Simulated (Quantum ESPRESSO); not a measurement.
# Ti (P6_3/mmc): coupling and resistivity with EPW, part 2 of 5

How strongly do phonons scatter the electrons of Ti (P6_3/mmc), and how dense must the meshes be?

Quantum ESPRESSO 7.5; DFT LDA, scalar-relativistic, plane waves, PseudoDojo 0.4.1 norm-conserving pseudopotentials.

So far. Step 2 (Relaxation): The volume ends at 16.10 Å³ an atom, -8.7 % from the start. Step 3 (Ground state): The Fermi level lies at 14.31 eV and the pressure is 0.0030 GPa.

**4. Phonons on the coarse mesh**

ph.x gives the dynamical matrices and the changes of the potential on a coarse q mesh, which EPW interpolates.

File ph.in:

```
phonons
&INPUTPH
  prefix       = 'x'
  outdir       = './tmp'
  tr2_ph       = 1.0d-14
  fildyn       = 'x.dyn'
  fildvscf     = 'dvscf'
  ldisp        = .true.
  nq1          = 4
  nq2          = 4
  nq3          = 2
  alpha_mix(1) = 0.5
  amass(1)     = 47.867
/
```

Launch:

```console
$ OMP_NUM_THREADS=1 mpirun -n 8 ph.x -nk 8 -in ph.in > ph.out
```

Output:

```text
[banner, memory and clock lines left out]
Program PHONON v.7.5

     ./tmp/x.save/

     IMPORTANT: XC functional enforced from input :
     Exchange-correlation= PW
                           (   1   4   0   0   0   0   0)
     Any further DFT definition will be discarded
     Please, verify this is what you really want

     G-vector sticks info

     Reading collected, re-writing distributed wavefunctions in ./tmp/

     Dynamical matrices for ( 4, 4, 2)  uniform grid of q-points
     (   8 q-points):
       N         xq(1)         xq(2)         xq(3)
       1   0.000000000   0.000000000   0.000000000
       2   0.000000000   0.000000000  -0.317725999
       3   0.000000000   0.288675134   0.000000000
       4   0.000000000   0.288675134  -0.317725999
       5   0.000000000  -0.577350268   0.000000000
       6   0.000000000  -0.577350268  -0.317725999
       7   0.250000000   0.433012701   0.000000000
       8   0.250000000   0.433012701  -0.317725999

     Number and degeneracy of irreps per q-point
       N         xq(1)         xq(2)         xq(3)   N irreps
       1   0.000000000   0.000000000   0.000000000       4
        1   2   1   2
       2   0.000000000   0.000000000  -0.317725999       2
        2   4
       3   0.000000000   0.288675134   0.000000000       6
     No degeneracy
       4   0.000000000   0.288675134  -0.317725999       6
     No degeneracy
       5   0.000000000  -0.577350268   0.000000000       6
     No degeneracy
       6   0.000000000  -0.577350268  -0.317725999       3
        2   2   2
       7   0.250000000   0.433012701   0.000000000       6
     No degeneracy
       8   0.250000000   0.433012701  -0.317725999       3
        2   2   2

     Saving dvscf to file. Distribute only q points, not irreducible representations.

     Calculation of q =    0.0000000   0.0000000   0.0000000

Possibly too few bands at point    3   0.00000   0.00000  -0.31773

     phonons

     bravais-lattice index     =            0
     lattice parameter (alat)  =       5.4220  a.u.
     unit-cell volume          =     217.2341 (a.u.)^3
     number of atoms/cell      =            2
     number of atomic types    =            1
     kinetic-energy cut-off    =      84.0000  Ry
     charge density cut-off    =     336.0000  Ry
     convergence threshold     =      1.0E-14
     beta                      =       0.5000
     number of iterations used =            4
     Exchange-correlation= PW
                           (   1   4   0   0   0   0   0)

     celldm(1)=    5.42201  celldm(2)=    0.00000  celldm(3)=    0.00000
     celldm(4)=    0.00000  celldm(5)=    0.00000  celldm(6)=    0.00000

     crystal axes: (cart. coord. in units of alat)
               a(1) = (  1.0000  0.0000  0.0000 )
               a(2) = ( -0.5000  0.8660  0.0000 )
               a(3) = (  0.0000  0.0000  1.5737 )

     reciprocal axes: (cart. coord. in units 2 pi/alat)
               b(1) = (  1.0000  0.5774 -0.0000 )
               b(2) = (  0.0000  1.1547  0.0000 )
               b(3) = (  0.0000 -0.0000  0.6355 )

     Atoms inside the unit cell:

     Cartesian axes

     site n.  atom      mass           positions (alat units)
        1  Ti     47.8670   tau(    1) = (   -0.00000    0.57735    0.39342  )
        2  Ti     47.8670   tau(    2) = (    0.50000    0.28868    1.18026  )

     Computing dynamical matrix for
                    q = (   0.0000000   0.0000000   0.0000000 )

     25 Sym.Ops. (with q -> -q+G )

     G cutoff =  250.2071  (  22597 G-vectors)     FFT grid: ( 32, 32, 50)

     number of k points=    30  Marzari-Vanderbilt smearing, width (Ry)=  0.0200

     PseudoPot. # 1 for Ti read from file:
     ./pseudo/Ti.upf
     Pseudo is Norm-conserving + core correction, Zval = 12.0
     Using radial grid of 1568 points,  6 beta functions with:
                l(1) =   0
                l(2) =   0
                l(3) =   1
                l(4) =   1
                l(5) =   2
                l(6) =   2

     Mode symmetry, D_6h(6/mmm) point group:

     Atomic displacements:
     There are    4 irreducible representations

     Representation     1      1 modes -  To be done

     Representation     2      2 modes -  To be done

     Representation     3      1 modes -  To be done

     Representation     4      2 modes -  To be done

     Alpha used in Ewald sum =   2.8000

     Representation #   1 mode #   1

     Self-consistent Calculation

     Pert. #  1: Fermi energy shift (Ry) =     1.4456E-19     0.0000E+00

      thresh= 1.000E-02 alpha_mix =  0.500 |ddv_scf|^2 =  4.987E-04

     Pert. #  1: Fermi energy shift (Ry) =     0.0000E+00     0.0000E+00

      thresh= 2.233E-03 alpha_mix =  0.500 |ddv_scf|^2 =  2.758E-04

     Pert. #  1: Fermi energy shift (Ry) =    -9.0350E-21     9.7958E-40

      thresh= 1.661E-03 alpha_mix =  0.500 |ddv_scf|^2 =  8.250E-08

     Pert. #  1: Fermi energy shift (Ry) =     0.0000E+00     1.5306E-41

      thresh= 2.872E-05 alpha_mix =  0.500 |ddv_scf|^2 =  2.774E-09

     Pert. #  1: Fermi energy shift (Ry) =     0.0000E+00     4.7831E-43

      thresh= 5.267E-06 alpha_mix =  0.500 |ddv_scf|^2 =  5.001E-11

     Pert. #  1: Fermi energy shift (Ry) =    -4.5175E-21     0.0000E+00

      thresh= 7.072E-07 alpha_mix =  0.500 |ddv_scf|^2 =  1.332E-12

     Pert. #  1: Fermi energy shift (Ry) =    -2.2588E-21    -9.5662E-43

      thresh= 1.154E-07 alpha_mix =  0.500 |ddv_scf|^2 =  2.178E-15

     End of self-consistent calculation

     Convergence has been achieved

     Representation #   2 modes #   2   3

     Self-consistent Calculation

     Pert. #  1: Fermi energy shift (Ry) =     5.9270E-18    -4.8979E-40
     Pert. #  2: Fermi energy shift (Ry) =     8.6736E-19    -1.4694E-39

      thresh= 1.000E-02 alpha_mix =  0.500 |ddv_scf|^2 =  5.432E-06

     Pert. #  1: Fermi energy shift (Ry) =     5.6017E-19     1.2245E-40
     Pert. #  2: Fermi energy shift (Ry) =     2.7105E-19     4.8979E-40

      thresh= 2.331E-04 alpha_mix =  0.500 |ddv_scf|^2 =  4.396E-08

     Pert. #  1: Fermi energy shift (Ry) =    -3.6140E-20     0.0000E+00
     Pert. #  2: Fermi energy shift (Ry) =     1.8070E-20     7.6530E-41

      thresh= 2.097E-05 alpha_mix =  0.500 |ddv_scf|^2 =  3.328E-09

     Pert. #  1: Fermi energy shift (Ry) =     6.1438E-19     7.6530E-42
     Pert. #  2: Fermi energy shift (Ry) =     5.4210E-20     1.1479E-41

      thresh= 5.769E-06 alpha_mix =  0.500 |ddv_scf|^2 =  3.170E-11

     Pert. #  1: Fermi energy shift (Ry) =    -1.0842E-19    -9.5662E-43
[...]
thresh= 5.630E-07 alpha_mix =  0.500 |ddv_scf|^2 =  4.221E-13

[...]
freq (    1) =       4.213356 [THz] =     140.542429 [cm-1]
     freq (    2) =       5.338690 [THz] =     178.079516 [cm-1]
     freq (    3) =       6.030332 [THz] =     201.150220 [cm-1]
     freq (    4) =       6.575488 [THz] =     219.334687 [cm-1]
     freq (    5) =       7.430587 [THz] =     247.857718 [cm-1]
     freq (    6) =       8.326526 [THz] =     277.743024 [cm-1]
 **************************************************************************

     Mode symmetry, C_2v (mm2)  point group:

     freq (   1-   1) =        140.5  [cm-1]   --> B_2  D_4  S_4
     freq (   2-   2) =        178.1  [cm-1]   --> B_1  D_3  S_3
     freq (   3-   3) =        201.2  [cm-1]   --> A_1  D_1  S_1
     freq (   4-   4) =        219.3  [cm-1]   --> A_2  D_2  S_2
     freq (   5-   5) =        247.9  [cm-1]   --> B_1  D_3  S_3
     freq (   6-   6) =        277.7  [cm-1]   --> A_1  D_1  S_1

     Calculation of q =    0.2500000   0.4330127  -0.3177260

     G-vector sticks info

     Title:
     phonons

     bravais-lattice index     =            0
     lattice parameter (alat)  =       5.4220  a.u.
     unit-cell volume          =     217.2341 (a.u.)^3
     number of atoms/cell      =            2
     number of atomic types    =            1
     number of electrons       =        24.00
     number of Kohn-Sham states=           16
     kinetic-energy cutoff     =      84.0000  Ry
     charge density cutoff     =     336.0000  Ry
     Exchange-correlation= PW
                           (   1   4   0   0   0   0   0)

     celldm(1)=   5.422006  celldm(2)=   0.000000  celldm(3)=   0.000000
     celldm(4)=   0.000000  celldm(5)=   0.000000  celldm(6)=   0.000000

     crystal axes: (cart. coord. in units of alat)
               a(1) = (   1.000000   0.000000   0.000000 )
               a(2) = (  -0.500000   0.866025   0.000000 )
               a(3) = (   0.000000   0.000000   1.573683 )

     reciprocal axes: (cart. coord. in units 2 pi/alat)
               b(1) = (  1.000000  0.577350 -0.000000 )
               b(2) = (  0.000000  1.154701  0.000000 )
               b(3) = (  0.000000 -0.000000  0.635452 )

     PseudoPot. # 1 for Ti read from file:
     ./pseudo/Ti.upf
     Pseudo is Norm-conserving + core correction, Zval = 12.0
     Using radial grid of 1568 points,  6 beta functions with:
                l(1) =   0
                l(2) =   0
                l(3) =   1
                l(4) =   1
                l(5) =   2
                l(6) =   2

     atomic species   valence    mass     pseudopotential
     Ti               12.00    47.86700     Ti( 1.00)

     24 Sym. Ops., with inversion, found

   Cartesian axes

     site n.     atom                  positions (alat units)
         1        Ti     tau(   1) = (  -0.0000000   0.5773503   0.3934207  )
         2        Ti     tau(   2) = (   0.5000001   0.2886751   1.1802622  )

     number of k points=   216  Marzari-Vanderbilt smearing, width (Ry)=  0.0200

     Number of k-points >= 100: set verbosity='high' to print them.

     Dense  grid:    22597 G-vectors     FFT dimensions: (  32,  32,  50)

     The potential is recalculated from file :
     ./tmp/_ph0/x.q_8/x.save/charge-density

     Starting wfcs are   20 atomic wfcs

     Band Structure Calculation
     Davidson diagonalization with overlap

     ethr =  4.17E-11,  avg # of iterations = 20.8

     End of band structure calculation

     Number of k-points >= 100: set verbosity='high' to print the bands.

     the Fermi energy is    14.3129 ev

     Writing config to output data dir ./tmp/_ph0/x.q_8/x.save/ :
     XML data file

Possibly too few bands at point    5   0.00000   0.00000  -0.31773

     phonons

     bravais-lattice index     =            0
     lattice parameter (alat)  =       5.4220  a.u.
     unit-cell volume          =     217.2341 (a.u.)^3
     number of atoms/cell      =            2
     number of atomic types    =            1
     kinetic-energy cut-off    =      84.0000  Ry
     charge density cut-off    =     336.0000  Ry
     convergence threshold     =      1.0E-14
     beta                      =       0.5000
     number of iterations used =            4
     Exchange-correlation= PW
                           (   1   4   0   0   0   0   0)

     celldm(1)=    5.42201  celldm(2)=    0.00000  celldm(3)=    0.00000
     celldm(4)=    0.00000  celldm(5)=    0.00000  celldm(6)=    0.00000

     crystal axes: (cart. coord. in units of alat)
               a(1) = (  1.0000  0.0000  0.0000 )
               a(2) = ( -0.5000  0.8660  0.0000 )
               a(3) = (  0.0000  0.0000  1.5737 )

     reciprocal axes: (cart. coord. in units 2 pi/alat)
               b(1) = (  1.0000  0.5774 -0.0000 )
               b(2) = (  0.0000  1.1547  0.0000 )
               b(3) = (  0.0000 -0.0000  0.6355 )

     Atoms inside the unit cell:

     Cartesian axes

     site n.  atom      mass           positions (alat units)
        1  Ti     47.8670   tau(    1) = (   -0.00000    0.57735    0.39342  )
        2  Ti     47.8670   tau(    2) = (    0.50000    0.28868    1.18026  )

     Computing dynamical matrix for
                    q = (   0.2500000   0.4330127  -0.3177260 )

      4 Sym.Ops. (no q -> -q+G )

     G cutoff =  250.2071  (  22597 G-vectors)     FFT grid: ( 32, 32, 50)

     number of k points=   216  Marzari-Vanderbilt smearing, width (Ry)=  0.0200

     PseudoPot. # 1 for Ti read from file:
     ./pseudo/Ti.upf
     Pseudo is Norm-conserving + core correction, Zval = 12.0
     Using radial grid of 1568 points,  6 beta functions with:
                l(1) =   0
                l(2) =   0
                l(3) =   1
                l(4) =   1
                l(5) =   2
                l(6) =   2

     Atomic displacements:
     There are    3 irreducible representations

     Representation     1      2 modes -  To be done

     Representation     2      2 modes -  To be done

     Representation     3      2 modes -  To be done

     Alpha used in Ewald sum =   2.8000

     Representation #   1 modes #   1   2

     Self-consistent Calculation

[...]
End of self-consistent calculation

     Convergence has been achieved

     Representation #   2 modes #   3   4

     Self-consistent Calculation

[...]
End of self-consistent calculation

     Convergence has been achieved

     Representation #   3 modes #   5   6

     Self-consistent Calculation

[...]
thresh= 8.646E-05 alpha_mix =  0.500 |ddv_scf|^2 =  2.323E-09

      thresh= 4.820E-06 alpha_mix =  0.500 |ddv_scf|^2 =  1.376E-10

      thresh= 1.173E-06 alpha_mix =  0.500 |ddv_scf|^2 =  1.201E-11

      thresh= 3.465E-07 alpha_mix =  0.500 |ddv_scf|^2 =  1.008E-10

      thresh= 1.004E-06 alpha_mix =  0.500 |ddv_scf|^2 =  3.312E-13

      thresh= 5.755E-08 alpha_mix =  0.500 |ddv_scf|^2 =  2.010E-13

      thresh= 4.483E-08 alpha_mix =  0.500 |ddv_scf|^2 =  3.760E-14

      thresh= 1.939E-08 alpha_mix =  0.500 |ddv_scf|^2 =  1.814E-15

     End of self-consistent calculation

     Convergence has been achieved

     Number of q in the star =    6
     List of q in the star:
          1   0.250000000   0.433012701  -0.317725999
          2  -0.250000000  -0.433012701   0.317725999
          3   0.250000000  -0.433012701  -0.317725999
          4   0.500000000   0.000000000   0.317725999
          5  -0.500000000   0.000000000   0.317725999
          6  -0.250000000   0.433012701   0.317725999

     Diagonalizing the dynamical matrix

     q = (    0.250000000   0.433012701  -0.317725999 )

 **************************************************************************
     freq (    1) =       3.299129 [THz] =     110.047113 [cm-1]
     freq (    2) =       3.299129 [THz] =     110.047113 [cm-1]
     freq (    3) =       7.292836 [THz] =     243.262840 [cm-1]
     freq (    4) =       7.292836 [THz] =     243.262840 [cm-1]
     freq (    5) =       8.306647 [THz] =     277.079925 [cm-1]
     freq (    6) =       8.306647 [THz] =     277.079925 [cm-1]
 **************************************************************************
```

Wall time 44 min (8 MPI ranks of Arm Neoverse N1, shared host).

This step gave:

```yaml
lowest_frequency_off_the_zone_centre: 82.54 cm⁻¹
largest_magnitude_of_the_acoustic_modes_at_the_zone_centre_before_the_sum_rule: 14.55 cm⁻¹
```

Frequencies at the irreducible wavevectors:

| q1 | q2 | q3 | star | mode 1 (cm⁻¹) | mode 2 (cm⁻¹) | mode 3 (cm⁻¹) | mode 4 (cm⁻¹) | mode 5 (cm⁻¹) | mode 6 (cm⁻¹) |
| --- | --- | --- | --- | --- | --- | --- | --- | --- | --- |
| 0 | 0 | 0 | 1 | -14.5 | -14.5 | -7.2 | 122.5 | 122.5 | 221.3 |
| 0 | 0 | 0.5 | 1 | 84.5 | 84.5 | 84.5 | 84.5 | 204.8 | 204.8 |
| 0 | 0.25 | 0 | 6 | 82.5 | 94.6 | 184.3 | 190.9 | 219.1 | 230.3 |
| 0 | 0.25 | 0.5 | 6 | 145.3 | 145.3 | 150.7 | 150.7 | 246.8 | 246.8 |
| 0 | 0.5 | 0 | 3 | 105.1 | 123.4 | 229.6 | 230.7 | 258.3 | 270.5 |
| 0 | 0.5 | 0.5 | 3 | 181.9 | 181.9 | 185.7 | 185.7 | 293.2 | 293.2 |
| 0.25 | 0.25 | 0 | 6 | 140.5 | 178.1 | 201.2 | 219.3 | 247.9 | 277.7 |
| 0.25 | 0.25 | 0.5 | 6 | 110 | 110 | 243.3 | 243.3 | 277.1 | 277.1 |

The lowest mode off the zone centre lies at 82.5 cm⁻¹ and the highest of all solved modes at 293 cm⁻¹, so the solved wavevectors are stable. The acoustic modes at the centre lie within 15 cm⁻¹ of zero before the sum rule is imposed.

**5. Bands for the check**

Bands on a path serve later as the test of the Wannier interpolation; inside the frozen window, points that lie on the coarse mesh match by construction, and those between them test it.

File bands.in:

```
&CONTROL
  calculation = 'bands'
  prefix      = 'x'
  outdir      = './tmp'
  pseudo_dir  = './pseudo'
  verbosity   = 'high'
/
&SYSTEM
  ibrav       = 0
  nat         = 2
  ntyp        = 1
  ecutwfc     = 84.0
  occupations = 'smearing'
  smearing    = 'mv'
  degauss     = 0.02
  nbnd        = 54
/
&ELECTRONS
  conv_thr = 1.0d-10
/
ATOMIC_SPECIES
 Ti     47.8670  Ti.upf
CELL_PARAMETERS angstrom
     2.869202200    0.000000000    0.000000000
    -1.434601100    2.484802000    0.000000000
     0.000000000    0.000000000    4.515214700
ATOMIC_POSITIONS crystal
 Ti     0.333333300   0.666666700   0.250000000
 Ti     0.666666700   0.333333300   0.750000000
K_POINTS crystal
48
 0.00000000 0.00000000 0.00000000 0.02083333
 0.04545455 0.00000000 0.00000000 0.02083333
 0.09090909 0.00000000 0.00000000 0.02083333
 0.13636364 0.00000000 0.00000000 0.02083333
[the list of k-points goes on]
```

Launch:

```console
$ OMP_NUM_THREADS=1 mpirun -n 8 pw.x -nk 8 -in bands.in > bands.out
```

Output:

```text
[banner, memory and clock lines left out]
[...]
number of Kohn-Sham states=           54
```

Wall time 20 s (8 MPI ranks).

**6. States on the coarse mesh**

Wannier functions need the states on a full uniform k mesh, and the couplings need it to be a multiple of the q mesh.

File nscf.in:

```
&CONTROL
  calculation = 'nscf'
  prefix      = 'x'
  outdir      = './tmp'
  pseudo_dir  = './pseudo'
  verbosity   = 'high'
/
&SYSTEM
  ibrav       = 0
  nat         = 2
  ntyp        = 1
  ecutwfc     = 84.0
  occupations = 'smearing'
  smearing    = 'mv'
  degauss     = 0.02
  nbnd        = 54
/
&ELECTRONS
  conv_thr = 1.0d-11
/
ATOMIC_SPECIES
 Ti     47.8670  Ti.upf
CELL_PARAMETERS angstrom
     2.869202200    0.000000000    0.000000000
    -1.434601100    2.484802000    0.000000000
     0.000000000    0.000000000    4.515214700
ATOMIC_POSITIONS crystal
 Ti     0.333333300   0.666666700   0.250000000
 Ti     0.666666700   0.333333300   0.750000000
K_POINTS crystal
256
 0.00000000 0.00000000 0.00000000 0.00390625
 0.00000000 0.00000000 0.25000000 0.00390625
 0.00000000 0.00000000 0.50000000 0.00390625
 0.00000000 0.00000000 0.75000000 0.00390625
[the list of k-points goes on]
```

Launch:

```console
$ OMP_NUM_THREADS=1 mpirun -n 8 pw.x -nk 8 -in nscf.in > nscf.out
```

Output:

```text
[banner, memory and clock lines left out]
[...]
number of Kohn-Sham states=           54
     the Fermi energy is    14.3129 ev
```

It took 1.9 min on 8 MPI ranks; 15 min of CPU time.

[end of part 2 of 5]

[The logs of pw.x and epw.x are selected lines.]

[Logs are printed without paths, hosts, clocks, repeated set-up lines and the standing remarks that a program may print on its own settings, such as how far it seeks lower states.]

[Hosts, paths, dates, database ids (printed as entryN), source tags and the programs' standing remarks are cut or masked in the printed files.]
